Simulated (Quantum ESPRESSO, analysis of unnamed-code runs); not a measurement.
Records of electronic-structure calculations.

## MgO (Fm-3m):H_O (+1), modes by finite differences (Quantum ESPRESSO)

The cell holds 64 atoms: 32 Mg, 31 O and 1 H. Cell: a = 8.429 Å, b = 8.429 Å, c = 8.429 Å, α = 90.0°, β = 90.0°, γ = 90.0°. It derives from MgO. Nearest the centre at fractional (0.250, 0.500, 0.500): H31 at 0.00 Å, Mg57 at 2.19 Å, Mg28 at 2.20 Å, Mg27 at 2.20 Å, Mg19 at 2.20 Å, Mg12 at 2.20 Å, Mg25 at 2.20 Å, O62 at 2.94 Å. The cell carries charge +1.

| Item | Value |
| --- | --- |
| method | Quantum ESPRESSO plane-wave DFT, PBEsol, GBRV 1.5 PBEsol potentials; relaxation of all atoms of a defect supercell at fixed charge in a uniform background (and 2 further levels or steps) |
| program | Quantum ESPRESSO 7.5 and analysis of the unnamed code runs 0.2.0 |
| settings of one run | cutoff 612.256 eV, 261 bands, valence H: 1.0, Mg: 10.0, O: 6.0 e, potential kinds H: us, Mg: us, O: us |
| cost | 43 runs, 23 min in all on 4 MPI ranks of Arm Neoverse V2, shared host (the runs of this entry) |
| notes | The cell carries charge +1 in a uniform background. Limits: harmonic modes at zero temperature, one cell at the zone centre, and PBEsol’s own bond lengths, which move frequencies by a few per cent; hydrogen in a bridge or a short hydrogen bond is strongly anharmonic, and modes on the outer displaced atoms depend on the cut. |
| atoms displaced | 7 |
| highest modes | 954 (3 modes), 448, 400 (3 modes), 375 (3 modes) cm⁻¹ |
| highest mode lies on | H31, share 0.99 |

The highest mode lies at 954 cm⁻¹, with a share of 0.99 on H31. In the relaxed cell the nearest neighbours of H31 are Mg28 at 2.20 Å, Mg57 at 2.20 Å and Mg19 at 2.20 Å.

[Hosts, paths, dates, database ids (printed as entryN), source tags and the programs' standing remarks are cut or masked in the printed files.]
